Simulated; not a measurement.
# Calculated records

```
TiGe2As4 monolayer in a perpendicular field
1.0
     3.73511    0.00000    0.00000
    -1.86755    3.23470    0.00000
     0.00000    0.00000   28.05100
As Ge Ti
4 2 1
Direct
  0.00000 0.00000 0.32084
  0.33333 0.66667 0.44868
  0.33333 0.66667 0.55132
  0.00000 0.00000 0.67916
  0.33333 0.66667 0.36207
  0.33333 0.66667 0.63793
  0.00000 0.00000 0.50000
# method: plane-wave DFT, PBE-D3(BJ), built-in PAW (set soft_1); PAW set soft_1 (and 1 further level or step)
# program: unnamed code
# settings of one run: cutoff 420 eV, 12×12×1 k-mesh, smearing width 0.02585 eV, 1 layers, stack TiGe2As4 monolayer, PAW set soft 1
# cost: 4 runs, 4.2 min in all on 4 threads of Arm Neoverse V1, shared host (the runs of this entry)
# notes: The program’s warnings: xc potential rough in thin density. The main runs have no spin polarisation; a magnetic state could lie lower and would change these results. Spin-orbit coupling is left out. The outer anions sit over the metal atoms, one of several polytypes of such layers and not the lowest for every compound.
# gap without field: none
# work function, upper face: 5.05 eV
# equivalent conductor thickness, atoms held: 12.3 Å
```

[Logs are printed without paths, hosts, clocks, repeated set-up lines and the standing remarks that a program may print on its own settings, such as how far it seeks lower states.]

[Hosts, paths, dates, database ids (printed as entryN), source tags and the programs' standing remarks are cut or masked in the printed files.]

[Maps of the electrostatic potential energy from the program leave out the sawtooth potential of an applied field or a dipole correction, so their vacuum need not be flat; planar profiles and work functions include it.]
